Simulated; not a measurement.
## What other settings do to the phonons of AgF (model cell, started as layered BN type)

Wanted: the effect of changed and faulty phonon settings on AgF (model cell, started as layered BN type).

Program: an electronic-structure code. Level of theory: DFT PBEsol, scalar-relativistic, plane waves, PAW. Results are calculated unless marked as measured.

The structure was built from a prototype and need not be the compound's stable phase.

## 1. The starting structure

It takes space group P6_3/mmc (No. 194, hexagonal). Conventional cell: a = 4.102 Å, b = 4.102 Å, c = 4.822 Å, α = 90.00°, β = 90.00°, γ = 120.00°. Nearest to Ag lie 5 F at 2.37 to 2.41 Å. F has 5 Ag at 2.37 to 2.41 Å nearest. Farther neighbours and most contacts between anions are not listed.

## 2. Modes at Γ

The cell comes from relaxations at this level that are not shown. The zone centre comes first: it holds the modes that light can see, as far as symmetry allows. No field response is asked, since the mesh shows no gap.

Input file input.yaml:

```yaml
crystal:
  lattice:
    - [4.1018079834, -2.9963e-06, 0.0]
    - [-2.0509013968, 3.5522714132, 0.0]
    - [0.0, 0.0, 4.8216818981]
  atoms:
    - { symbol: Ag, position: [0.3333333333, 0.6666666667, 0.25] }
    - { symbol: Ag, position: [0.6666666667, 0.3333333333, 0.75] }
    - { symbol: F, position: [0.6666666667, 0.3333333333, 0.25] }
    - { symbol: F, position: [0.3333333333, 0.6666666667, 0.75] }
kpoints:
  mp_grid: { grid: [12, 12, 8] }
hamiltonian:
  xc: pbesol
scf:
  occupations: { method: methfessel_paxton, width: 0.15 }
output:
  eigenvalues: true
phonons:
  method: dfpt
```

Launch:

```console
$ dft run input.yaml --threads 4 --pin off --max-ram 7168MiB --backend cpu --events-out ev --progress --plain --runs-dir out
```

Numbers of over 12 decimals in the logs are rounded to 6 here.

Output:

```text
Engine: dft, aarch64-unknown-linux-gnu
Pseudopotentials: kind: paw
Pseudopotential: Ag, paw, valence charge 19, recommended cutoff 420 eV (normal), Ag.paw
Pseudopotential: F, paw, valence charge 7, recommended cutoff 420 eV (normal), F.paw
Functional definition: PBEsol
  exchange = pbesol_x
  correlation = pbesol_c
Crystal: 4 atoms, lattice volume = 70.255 Å³
Basis set: ecut = 420 eV, 1349 PW (Γ), exchange–correlation on 60×60×72 points (8 copies of the dense FFT grid, shifted against one another)
Bands: 32, of which v1, the nominal top of the filled ones, is band 26 counted from 1 (25 counted from 0)
Symmetry: 24 space group operations
k-points: 320 of 1152 (irreducible under 2 space group operations, time reversal used)
Non-local potential: Ag, projectors of the file, l = 0: 3, l = 1: 2, l = 2: 2, l = 3: 1
Non-local potential: F, projectors of the file, l = 0: 2, l = 1: 2, l = 2: 1
PAW form: soft (Blöchl's): semilocal exchange-correlation on the pseudo side does not see the compensation charge
PAW frozen core: Ag, regenerated for the run's functional, and the local potential with it (the file was generated under x = pbe(κ = 0.804, μ = 0.219515), c = pbe(β = 0.066725))
PAW frozen core: F, regenerated for the run's functional, and the local potential with it (the file was generated under x = pbe(κ = 0.804, μ = 0.219515), c = pbe(β = 0.066725))
PAW one-centre angular grid: Ag, 590 points (default); XC on 64 Gauss nodes
PAW one-centre angular grid: F, 110 points (default); XC on 64 Gauss nodes
Initial density: superposition of atomic densities (neutral atoms: chi_scale 0, normalization atom), corrected by the library's trained network
Initial wavefunctions: pseudopotential atomic-orbital guess
Functional: x = pbesol(κ = 0.804, μ = 0.123457), c = pbesol(β = 0.046)
SCF iter   1: F=—  HF=-16642.869936 eV  |F-HF|=—  |Δ(HF+E_count)|=         —  Δρ=1.43e-2  dr2=9.73e-2  ethr=1.77e-3  ⟨swp⟩=5.1  Hψ=35237  notcnv=0  defer=20
preconditioner: auto → LDOS  [metal: Δε(μ)=0.018 eV  Ē_g=11.745 eV  σ=0.150 eV  W_gap=0.10  n_scr=20 (ndim 8)  ℏωp=26.6 eV  f_vac=0.199  D(μ)=1.09/eV (n_scr^D=2)  β→1.0]
SCF iter   2: F=—  HF=-16642.882982 eV  |F-HF|=—  |Δ(HF+E_count)|=   1.30e-2  S|Δr|=    0.00e0  Δρ=1.63e-2  dr2=1.22e-1  ethr=1.87e-4  ⟨swp⟩=2.0  Hψ=19941  notcnv=0  defer=532
SCF iter   3: F=—  HF=-16642.848382 eV  |F-HF|=—  |Δ(HF+E_count)|=   3.46e-2  S|Δr|=    0.00e0  Δρ=3.76e-3  dr2=5.92e-3  ethr=1.87e-4  ⟨swp⟩=2.0  Hψ=15389  notcnv=0  defer=532
SCF iter   4: F=—  HF=-16642.846736 eV  |F-HF|=—  |Δ(HF+E_count)|=   1.65e-3  S|Δr|=    0.00e0  Δρ=4.03e-4  dr2=1.06e-4  ethr=1.14e-5  ⟨swp⟩=2.0  Hψ=15160  notcnv=0  defer=532
SCF iter   5: F=—  HF=-16642.846717 eV  |F-HF|=—  |Δ(HF+E_count)|=   1.87e-5  S|Δr|=    0.00e0  Δρ=3.22e-5  dr2=2.98e-7  ethr=2.03e-7  ⟨swp⟩=2.4  Hψ=15189  notcnv=0  defer=532
SCF iter   6: F=—  HF=-16642.846719 eV  |F-HF|=—  |Δ(HF+E_count)|=   1.68e-6  S|Δr|=    0.00e0  Δρ=3.68e-6  dr2=4.38e-9  ethr=5.74e-10  ⟨swp⟩=2.0  Hψ=16527  notcnv=0  defer=529
SCF iter   7: F=—  HF=-16642.846719 eV  |F-HF|=—  |Δ(HF+E_count)|=   1.28e-9  S|Δr|=    0.00e0  Δρ=3.53e-7  dr2=5.03e-11  ethr=8.42e-12  ⟨swp⟩=2.0  Hψ=15551  notcnv=0  defer=529
SCF iter   8: F=-16642.846719 eV  HF=-16642.846719 eV  |F-HF|=0.00e0  |Δ(HF+E_count)|=  8.00e-11  S|Δr|=    0.00e0  Δρ=4.11e-8  dr2=9.15e-13  ethr=1.00e-12  ⟨swp⟩=9.1  Hψ=47800  notcnv=0
SCF 1 converged in 8 iterations: F = -16642.846719 eV  dr2 = 9.15e-13
  greatest PAW one-centre occupation: 1.000 electrons in one spin orbital (limit 2), on the Ag atom at site 1 (counted from 0), in its partial waves of l = 0
DFPT response loops at Γ: preconditioner auto → none (partly filled bands, converged f_vac=0.199); β = 0.50; Broyden in place of MSR1
SCF converged after 8 iterations
Stability not checked: this state was not tested for a lower state beside it, because cold or Methfessel-Paxton smearing, or corrected tetrahedra, fill the levels in a way that the test cannot read (fill_not_monotonic; see scf.lower_state_search)
Free energy (F): -16642.846719 eV
Harris-Foulkes:  -16642.846719 eV  (|F-HF|=0.00e0)
Internal energy: -16642.850767 eV  (E = F + TS)
E sigma→0 (E₀):  -16642.847731 eV
Entropy (-TS):   0.004048 eV (1.012 meV/atom)
Fermi energy:    7.041160 eV
--- Per-component energies (eV) ---
  E_band       = -788.584884
  E_kinetic    = 1466.965135
  E_local      = -7214.242485  (includes V_loc(G=0)·N_el)
  E_nonlocal   = 322.867274
  E_hartree    = 3132.492408
  E_xc         = -518.418383
  E_vxc        = -663.182351  (∫ρ·V_xc dr)
  E_paw        = -8064.174443  (= ΣΔE_a)
  E_vpaw       = -965.981911  (= ΣTr[D̂ρ^β])
  E_aug_tail   = 0.004607  (compensation charges beyond the density's cutoff)
  E_ewald      = -5769.075246
  E_core_change = 0.730363  (= ΣΔE_core)
  E_smearing   = 0.004048  (= −TS)
  E_closure    = 0.000000  (closes the sum)
  Σ components = -16642.846719   (vs F -16642.846719, Δ=0.00e0)
--- Band table (eV; the first three rows and the last of 320) ---
  k-point 0: bands = [... 22 lower, 6.5654, 6.5654, 6.5740, 6.5740, 6.6976, 12.6749, 14.3406, 17.9456, ... 2 higher]
  k-point 1: bands = [... 22 lower, 6.5674, 6.5674, 6.5748, 6.5748, 6.9443, 12.1935, 14.9467, 17.8978, ... 2 higher]
  k-point 2: bands = [... 22 lower, 6.5724, 6.5724, 6.5772, 6.5772, 7.6556, 11.3691, 16.1427, 17.7804, ... 2 higher]
  k-point 319: bands = [... 22 lower, 5.8815, 5.8815, 6.9773, 6.9773, 11.7571, 11.7571, 14.0812, 14.0812, ... 2 higher]
--- Phonons (Γ-DFPT): 4 representative perturbations + reference, on 320 of 1152 k-points (Σ response iterations 13) ---
  k mesh reduced under 2 symmetry operations, with k and −k counted as one. Each operation leaves every solved perturbation unchanged. A smaller set is not used because it would not reduce the number of displacements times k-points to solve
  ASR residual: 1.681e-5 → 0.000e0 eV/Å²; symmetrization residual: 2.437e-4 eV/Å²
  ASR residual per site (eV/Å²): 8.33e-6 8.33e-6 1.68e-5 1.68e-5
  Γ frequencies (cm⁻¹): -11.77 0.00 0.00 0.00 7.14 7.14 167.66 167.66 198.37 198.37 209.65 251.53
  non-analytic LO–TO correction: not included (Born effective charges unavailable; polar crystals: no LO–TO splitting at Γ)
```

Elapsed: 88 s, on 4 threads of Arm Neoverse V2, shared host; peak memory 1.9 GiB.

The column dr2 measures how far the density is from self-consistency, as an energy; F and HF (Harris–Foulkes) agree once it is small.

Numbers from this step:

| Quantity | Value |
| --- | --- |
| volume per atom | 17.56 Å³ |
| gap on the k-mesh | 0 eV |
| sum-rule residual before enforcement | 1.68e-5 eV/Å² |
| point group | 6/mmm |
| highest optical mode at the zone centre (no LO-TO term) | 251.5 cm⁻¹ |
| lowest optical zone-centre mode | -11.77 cm⁻¹ |

Patterns of degenerate modes are one choice out of their space. The modes at Γ (shares of kinetic energy by element, %) (negative means imaginary):

```csv
mode,frequency (cm⁻¹),symmetry,Ag %,F %
1,-11.8,B1g,84,16
2,0.0,acoustic,85,15
3,0.0,acoustic,85,15
4,0.0,acoustic,85,15
5,7.1,E2g,84,16
6,7.1,E2g,84,16
7,167.7,E1u,15,85
8,167.7,E1u,15,85
9,198.4,E2g,16,84
10,198.4,E2g,16,84
11,209.7,A2u,15,85
12,251.5,B1g,16,84
```

Displacements in mode 8 (167.7 cm⁻¹), the largest set to 1:
```
Ag1 -0.01 -0.18  0.00
Ag2 -0.01 -0.18  0.00
F3   0.07  1.00  0.00
F4   0.07  1.00  0.00
```

Displacements in mode 12 (251.5 cm⁻¹), the largest set to 1:
```
Ag1  0.00  0.00 -0.19
Ag2  0.00  0.00  0.19
F3   0.00  0.00 -1.00
F4   0.00  0.00  1.00
```

Before it was imposed, the acoustic sum rule was missed by 1.7e-5 eV/Å². Small misses are needed for a sound result but don't prove that mesh and cutoff are converged. The lowest optical mode is imaginary, 11.8i cm⁻¹, so the energy falls along it.

## 3. Response at finite wavevector

Stability and thermal properties need the whole zone. Linear response on a 2×2×2 q mesh gives force constants as far as a supercell of that size would.

input.yaml, as its differences from that of step 2:

```diff
@@ -20 +20,9 @@
   method: dfpt
+  qmesh: [2, 2, 2]
+  temperatures: { t_max: 1000, t_step: 50 }
+  qpath:
+    path:
+      - [[0.0, 0.0, 0.0], [0.5, 0.0, 0.0], [0.33333333, 0.33333333, 0.0], [0.0, 0.0, 0.0], [0.0, 0.0, 0.5], [0.5, 0.0, 0.5], [0.33333333, 0.33333333, 0.5], [0.0, 0.0, 0.5]]
+      - [[0.5, 0.0, 0.5], [0.5, 0.0, 0.0]]
+      - [[0.33333333, 0.33333333, 0.5], [0.33333333, 0.33333333, 0.0]]
+    npoints: 10
```

Output:

```text
Warning: phonons: the dynamical matrix that this run interpolates holds no multipole term above the dipole-dipole one, and a site of this crystal is no centre of inversion, so its interpolated transverse optical and acoustic branches and sound speeds can stay off near Gamma, and the density of states and the thermodynamics with them. What a run solves at a wave vector of phonons.qpoints, Gamma apart, where the deck admits one, is free of this, and under fd what a larger phonons.supercell samples
[...]
Crystal: 4 atoms, lattice volume = 70.255 Å³
Basis set: ecut = 420 eV, 1349 PW (Γ), exchange–correlation on 60×60×72 points (8 copies of the dense FFT grid, shifted against one another)
Bands: 32, of which v1, the nominal top of the filled ones, is band 26 counted from 1 (25 counted from 0)
Symmetry: 24 space group operations
k-points: 95 of 1152
[...]
SCF iter   1: F=—  HF=-16642.869948 eV  |F-HF|=—  |Δ(HF+E_count)|=         —  Δρ=1.43e-2  dr2=9.73e-2  ethr=1.77e-3  ⟨swp⟩=5.1  Hψ=10449  notcnv=0  defer=7
[...]
SCF iter   8: F=-16642.846719 eV  HF=-16642.846719 eV  |F-HF|=3.64e-12  |Δ(HF+E_count)|=  8.00e-11  S|Δr|=    0.00e0  Δρ=4.11e-8  dr2=9.11e-13  ethr=1.00e-12  ⟨swp⟩=9.1  Hψ=14171  notcnv=0
SCF 1 converged in 8 iterations: F = -16642.846719 eV  dr2 = 9.11e-13
[...]
iter 1 solved again at ethr=1.55e-8 eV; its pass at ethr=3.10e-3 eV (dr2=8.04e-6 eV) is discarded
SCF iter   1: F=—  HF=-16642.846718 eV  |F-HF|=—  |Δ(HF+E_count)|=         —  Δρ=1.92e-7  dr2=1.36e-11  ethr=1.55e-8  ⟨swp⟩=3.0  Hψ=18703  notcnv=0
eigensolver tolerance schedule: the retry pair's looser diagonalisation over-reported the residual by 593053.58 of it (diagonalisation noise at an unbounded share of the residual, at the tolerance the schedule requests for it); recorded, not acted on — ethr = c·dr2/N_el stays at c = 1.0e-1
[...]
SCF iter   2: F=—  HF=-16642.846719 eV  |F-HF|=—  |Δ(HF+E_count)|=   9.48e-7  S|Δr|=    0.00e0  Δρ=2.16e-7  dr2=1.74e-11  ethr=1.00e-12  ⟨swp⟩=3.0  Hψ=6475  notcnv=0
SCF iter   3: F=-16642.846719 eV  HF=-16642.846719 eV  |F-HF|=0.00e0  |Δ(HF+E_count)|=  1.09e-11  S|Δr|=    0.00e0  Δρ=9.04e-8  dr2=2.25e-12  ethr=1.00e-12  ⟨swp⟩=2.0  Hψ=7854  notcnv=0
SCF 2 converged in 3 iterations: F = -16642.846719 eV  dr2 = 2.25e-12
phonons: the bands overlap, so this run is a metal and interpolates without the dipole-dipole term. If the crystal is really an insulator or semiconductor, its LO-TO splitting is missing
NSCF: frozen V_eff on 95 k-points
[...]
DFPT response loops at q = (0, 0, 0) (fractional): preconditioner auto → none (partly filled bands, converged f_vac=0.199); β = 0.50; Broyden in place of MSR1
[...]
SCF converged after 8 iterations
[...]
Free energy (F): -16642.846719 eV
[...]
Internal energy: -16642.850767 eV  (E = F + TS)
E sigma→0 (E₀):  -16642.847731 eV
Entropy (-TS):   0.004048 eV (1.012 meV/atom)
Fermi energy:    7.041160 eV
[...]
--- Band table (eV; the first three rows and the last of 95) ---
  k-point 0: bands = [... 22 lower, 6.5654, 6.5654, 6.5740, 6.5740, 6.6976, 12.6749, 14.3406, 17.9456, ... 2 higher]
  k-point 1: bands = [... 22 lower, 6.5674, 6.5674, 6.5748, 6.5748, 6.9443, 12.1935, 14.9467, 17.8978, ... 2 higher]
  k-point 2: bands = [... 22 lower, 6.5724, 6.5724, 6.5772, 6.5772, 7.6556, 11.3691, 16.1427, 17.7804, ... 2 higher]
  k-point 94: bands = [... 22 lower, 5.8329, 5.8329, 7.0235, 7.0235, 13.0324, 13.0324, 13.7097, 13.7097, ... 2 higher]
--- Phonons (Γ-DFPT): 4 representative perturbations + reference (Σ response iterations 14) ---
  ASR residual: 2.743e-5 → 0.000e0 eV/Å²; symmetrization residual: 8.624e-6 eV/Å²
  ASR residual per site (eV/Å²): 1.34e-6 1.34e-6 2.74e-5 2.74e-5
[...]
--- Phonons (arbitrary-q DFPT): 4 irreducible q on the 2×2×2 mesh ---
  q = [0.0000, 0.0000, 0.0000] (star 1, of the zone-centre solve; hermiticity 5.15e-6, symmetrization 8.32e-7): -11.77 -0.00 -0.00 0.00 7.14 7.14 167.65 167.65 198.37 198.37 209.65 251.53
  q = [0.0000, 0.0000, -0.5000] (star 1, 4 solved perturbations in 930 linear systems a pass and spin channel, the states on 370 of 1152 k-point pairs; hermiticity 3.70e-6, symmetrization 3.69e-7): -17.87 -17.87 -17.87 -17.87 107.11 107.11 180.73 180.73 180.73 180.73 228.35 228.35
[...]
sum rule: each row above includes the acoustic sum rule's correction from the zone centre's row sums; it moved no ω² by more than (0.63 cm⁻¹)²
  mesh force constants: q→R imaginary residual 1.48e-17; ASR residual 2.743e-5 → 0.000e0 eV/Å²; symmetrization residual 4.885e-15 eV/Å²
  interpolated dispersion: 93 rows × 12 modes
  density of states and harmonic sums: on the 18×18×14 q-mesh, interpolated from the force constants of a 2×2×2 supercell (no non-analytic term)
  largest difference from the sums on the solved wave vectors: F 2.85e-1 eV, S 3.69e-4 and C_V 8.42e-5 eV/K
  zero-point energy: 0.090510 eV/cell   skipped modes (ω ≤ 0): 690, of them read as no rigid motion or as one in doubt: 687 (2.272e0 modes/cell left out, lowest -34.59 cm⁻¹)   left out of the sums: 1.89e-1 of the cell's modes: C_V's classical limit lies that fraction below 3 k_B per atom; for a crystal, a wire or a layer, F and S can be off by more, and a phonons.interpolated_qmesh denser along its periods is the remedy for the sampling
```

Wall time 6.1 min (4 threads); peak memory 1.9 GiB; 24 min of CPU time.

This step gave:

```
sum-rule residual before enforcement                    : 2.74e-5 eV/Å²
lowest frequency on the path                            : -28.26 cm⁻¹
highest frequency on the path or at a solved wavevector : 265.6 cm⁻¹
lowest mode on the q mesh (acoustic modes at Γ apart)   : -26.27 cm⁻¹
```

Frequencies (cm⁻¹) solved at each irreducible wavevector; negative means imaginary. Frequencies by wavevector, by row:

```csv
q in reciprocal lattice units,star,mode 1,mode 2,mode 3,mode 4,mode 10,mode 11,mode 12
0 0 0,1,-11.8,0,0,0,198.4,209.7,251.5
0 0 -0.5,1,-17.9,-17.9,-17.9,-17.9,180.7,228.3,228.3
0 -0.5 0,3,-26.3,-24.1,-19.1,-9.2,225.1,225.7,234.6
0 -0.5 -0.5,3,-23.7,-23.7,53.5,53.5,209.9,265.4,265.4
```

Symmetry leaves 4 wavevectors to solve. The lowest mode among them, the acoustic zeros apart, lies at q = (0, -0.5, 0) and is imaginary, 26.3i cm⁻¹, so the energy falls along it.

## 4. Test: looser force threshold

The change under test: looser force threshold. Small displacements give small forces, which a loose threshold can swamp. Against the base run the input also has finite displacements, to which this key belongs, in place of linear response, in the unit cell and a cap on SCF iterations.

input.yaml, the sections that differ from step 3:

```yaml
scf:
  occupations: { method: methfessel_paxton, width: 0.15 }
  max_iter: 90
phonons:
  method: fd
  supercell: [1, 1, 1]
  dr2_threshold: 0.0001
  amplitude: 0.002
# crystal, kpoints, hamiltonian, output: as in step 3
```

Output:

```text
Warning: phonons.dr2_threshold = 1e-4 eV is looser than this run's default, which is 1e-7 eV or tighter. The error in the forces grows as the threshold's square root, so leave the key out unless less accurate forces are enough
[...]
Crystal: 4 atoms, lattice volume = 70.255 Å³
Basis set: ecut = 420 eV, 1349 PW (Γ), exchange–correlation on 60×60×72 points (8 copies of the dense FFT grid, shifted against one another)
Bands: 32, of which v1, the nominal top of the filled ones, is band 26 counted from 1 (25 counted from 0)
Symmetry: 24 space group operations
k-points: 95 of 1152
[...]
SCF iter   1: F=—  HF=-16642.869884 eV  |F-HF|=—  |Δ(HF+E_count)|=         —  Δρ=1.43e-2  dr2=9.73e-2  ethr=1.77e-3  ⟨swp⟩=5.1  Hψ=10449  notcnv=0  defer=7
[...]
SCF iter   5: F=-16642.846718 eV  HF=-16642.846719 eV  |F-HF|=1.03e-6  |Δ(HF+E_count)|=   2.01e-5  S|Δr|=    0.00e0  Δρ=4.90e-5  dr2=1.47e-6  ethr=1.92e-7  ⟨swp⟩=8.1  Hψ=15703  notcnv=0
SCF 1 converged in 5 iterations: F = -16642.846718 eV  dr2 = 1.47e-6
[...]
Symmetry: 6 space group operations
k-points: 131 of 1152 (time reversal used)
[...]
SCF iter   1: F=—  HF=-16642.846651 eV  |F-HF|=—  |Δ(HF+E_count)|=         —  Δρ=1.95e-4  dr2=3.13e-5  ethr=2.07e-8  ⟨swp⟩=3.0  Hψ=18649  notcnv=0  defer=15
eigensolver tolerance schedule calibrated: the retry pair's looser diagonalisation under-reported the residual by θ = 0.66 (0.13/decade); ethr = c·dr2/N_el runs at the constant in force after the calibration composes with the one it found (an armed cap, an earlier calibration), c = 6.2e-2
[...]
SCF iter   2: F=—  HF=-16642.846728 eV  |F-HF|=—  |Δ(HF+E_count)|=   7.76e-5  S|Δr|=    0.00e0  Δρ=1.90e-4  dr2=4.62e-5  ethr=2.07e-8  ⟨swp⟩=3.4  Hψ=20231  notcnv=0
SCF iter   3: F=-16642.846712 eV  HF=-16642.846712 eV  |F-HF|=2.75e-7  |Δ(HF+E_count)|=   1.59e-5  S|Δr|=    0.00e0  Δρ=2.02e-5  dr2=3.57e-7  ethr=2.07e-8  ⟨swp⟩=5.0  Hψ=17048  notcnv=0
SCF 2 converged in 3 iterations: F = -16642.846712 eV  dr2 = 3.57e-7
Symmetry: 2 space group operations
k-points: 370 of 1152 (time reversal used)
[...]
SCF iter   3: F=-16642.846715 eV  HF=-16642.846715 eV  |F-HF|=3.61e-8  |Δ(HF+E_count)|=   7.64e-6  S|Δr|=    0.00e0  Δρ=1.72e-5  dr2=9.12e-8  ethr=2.40e-8  ⟨swp⟩=5.0  Hψ=48063  notcnv=0
SCF 3 converged in 3 iterations: F = -16642.846715 eV  dr2 = 9.12e-8
[...]
SCF iter   3: F=-16642.846712 eV  HF=-16642.846713 eV  |F-HF|=5.59e-7  |Δ(HF+E_count)|=   8.64e-6  S|Δr|=    0.00e0  Δρ=3.10e-5  dr2=7.24e-7  ethr=4.55e-8  ⟨swp⟩=5.0  Hψ=16728  notcnv=0
SCF 4 converged in 3 iterations: F = -16642.846712 eV  dr2 = 7.24e-7
[...]
SCF iter   3: F=-16642.846715 eV  HF=-16642.846715 eV  |F-HF|=1.66e-7  |Δ(HF+E_count)|=   4.03e-6  S|Δr|=    0.00e0  Δρ=2.17e-5  dr2=2.27e-7  ethr=1.69e-8  ⟨swp⟩=5.0  Hψ=47340  notcnv=0
SCF 5 converged in 3 iterations: F = -16642.846715 eV  dr2 = 2.27e-7
WARN: the harmonic batch's force constants are those of the typed 0.002 Å and are not confirmed by those of another step (scf.occupations.method, Limitations): at a shorter step the SCFs' stop would leave too much of the work: a tighter phonons.dr2_threshold lets one be taken
SCF converged after 5 iterations
[...]
Free energy (F): -16642.846718 eV
[...]
Internal energy: -16642.850769 eV  (E = F + TS)
E sigma→0 (E₀):  -16642.847731 eV
Entropy (-TS):   0.004051 eV (1.013 meV/atom)
Fermi energy:    7.040517 eV
[...]
--- Band table (eV; the first three rows and the last of 95) ---
  k-point 0: bands = [... 22 lower, 6.5648, 6.5648, 6.5733, 6.5733, 6.6974, 12.6746, 14.3406, 17.9454, ... 2 higher]
  k-point 1: bands = [... 22 lower, 6.5667, 6.5667, 6.5742, 6.5742, 6.9442, 12.1933, 14.9465, 17.8976, ... 2 higher]
  k-point 2: bands = [... 22 lower, 6.5717, 6.5717, 6.5765, 6.5765, 7.6554, 11.3689, 16.1425, 17.7802, ... 2 higher]
  k-point 94: bands = [... 22 lower, 5.8321, 5.8321, 7.0228, 7.0228, 13.0323, 13.0323, 13.7096, 13.7096, ... 2 higher]
--- Phonons: 4 displaced members + reference (amplitude 0.002 Å, Σ member SCF iterations 12) ---
  symmetry images taken by strict's conditions (phonons.symmetry_images: auto; settled by no image being taken that strict refuses)
  ASR residual: 8.380e-1 → 0.000e0 eV/Å²; symmetrization residual: 4.107e-1 eV/Å²
  largest component of a force at the reference: 6.5e-17 eV/Å
  ASR residual per site (eV/Å²): 8.38e-1 8.38e-1 1.63e-1 1.63e-1
[...]
```

It took 30 s on 4 threads; peak memory 0.98 GiB.

The run finished. A setting was moved off its sound value on purpose, so it serves as a test and not as the result.

The fault put into the input: a force threshold too loose for the displacement.

(Continued in part 2 of 2.)

[Logs are printed without paths, hosts, clocks, repeated set-up lines and the standing remarks that a program may print on its own settings, such as how far it seeks lower states.]

[Hosts, paths, dates, database ids (printed as entryN), source tags and the programs' standing remarks are cut or masked in the printed files.]
